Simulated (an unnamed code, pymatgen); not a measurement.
## Powder indexing, worked

Radiation: neutrons of λ = 1.225 Å. One phase. It contains Rh and Cl. Its calculated density is 3.39 g/cm³.

Simulated with pymatgen: kinematic powder neutron diffraction, constant wavelength, bound coherent scattering lengths of natural elements, Lorentz factor 1/(sin² θ cos θ), nuclear scattering alone; no thermal factor. Listed are lines of intensity 1 or more between 0° and 55°, the first 28.

2θ in degrees (relative intensity): 11.877 (30), 15.939 (14), 17.672 (4.5), 20.760 (1.9), 23.885 (49), 23.983 (6.2), 25.618 (20), 26.282 (100), 27.392 (60), 27.845 (41), 32.198 (13), 33.199 (36), 34.987 (8.0), 35.783 (27), 36.963 (6.7), 38.622 (25), 41.590 (10), 42.065 (75), 42.244 (28), 42.769 (5.0), 44.038 (4.8), 44.938 (49), 45.425 (3.8), 46.124 (1.5), 46.923 (11), 48.894 (5.7), 49.107 (26), 49.158 (18)

**Task.** Index the lines, give the cell and say what the absences tell of the space group.

The lines index on orthorhombic axes, where 1/d² = h²/a² + k²/b² + l²/c². Least squares over the listed lines gives 1/a² = 0.015723, 1/b² = 0.012810 and 1/c² = 0.086534 Å⁻².

| 2θ (°) | 1/d² obs | hkl | 1/d² calc |
| --- | --- | --- | --- |
| 11.877 | 0.02853 | 110 | 0.02853 |
| 15.939 | 0.05124 | 020 | 0.05124 |
| 17.672 | 0.06289 | 200 | 0.06289 |
| 20.760 | 0.08653 | 001 | 0.08653 |
| 23.885 | 0.11414 | 220 | 0.11413 |
| 23.983 | 0.11506 | 111 | 0.11507 |
| 25.618 | 0.13102 | 130 | 0.13102 |
| 26.282 | 0.13778 | 021 | 0.13778 |
| 27.392 | 0.14943 | 201 | 0.14943 |
| 27.845 | 0.15432 | 310 | 0.15432 |
| 32.198 | 0.20497 | 040 | 0.20496 |
| 33.199 | 0.21754 | 131 | 0.21755 |
| 34.987 | 0.24086 | 311 | 0.24086 |
| 35.783 | 0.25158 | 400 | 0.25157 |
| 36.963 | 0.26786 | 240 | 0.26786 |
| 38.622 | 0.29150 | 041 | 0.29150 |
| 41.590 | 0.33597 | 150 | 0.33598 |
| 42.065 | 0.34334 | 331 | 0.34334 |

(The table shows the first 18 lines; the rest index alike.) Cell: a = 7.9749 Å, b = 8.8353 Å, c = 3.3994 Å; volume 239.5 Å³. The axes may be named in another order, which changes the symbols below.

All indices obey h+k=2n, so the lattice is C-centred (C). The space group sets no further condition on zones or rows. Absences alone leave C222, Cmm2, C2mm, Cm2m and Cmmm; intensities must choose among them.

The cell's mass is ρV/1.6605 = 489 u, which 2 × RhCl4 (244.72 u each) matches.

The structure behind the pattern is RhCl4 in Cmmm (no. 65):

| site | atom | x | y | z |
| --- | --- | --- | --- | --- |
| 2a | Rh | 0 | 0 | 0 |
| 4g | Cl | 0.7147 | 0 | 0 |
| 4j | Cl | 1/2 | 0.3167 | 1/2 |

The structure is made up (other elements in a known structure type) and was relaxed with DFT (r2SCAN) in that symmetry; it need not be stable.

Measured cost of the runs behind these results (RhCl4), all on 4 threads of Arm Neoverse V2, shared host:

| program | run | level | atoms | k-mesh | cutoff | wall time |
| --- | --- | --- | --- | --- | --- | --- |
| pymatgen | neutron powder pattern | – | – | – | – | 1 s |
| unnamed code | cell relaxation | r2SCAN | 5 | 5×5×8 | 500 eV | 40 s |

[A formula made up here can match a known compound.]
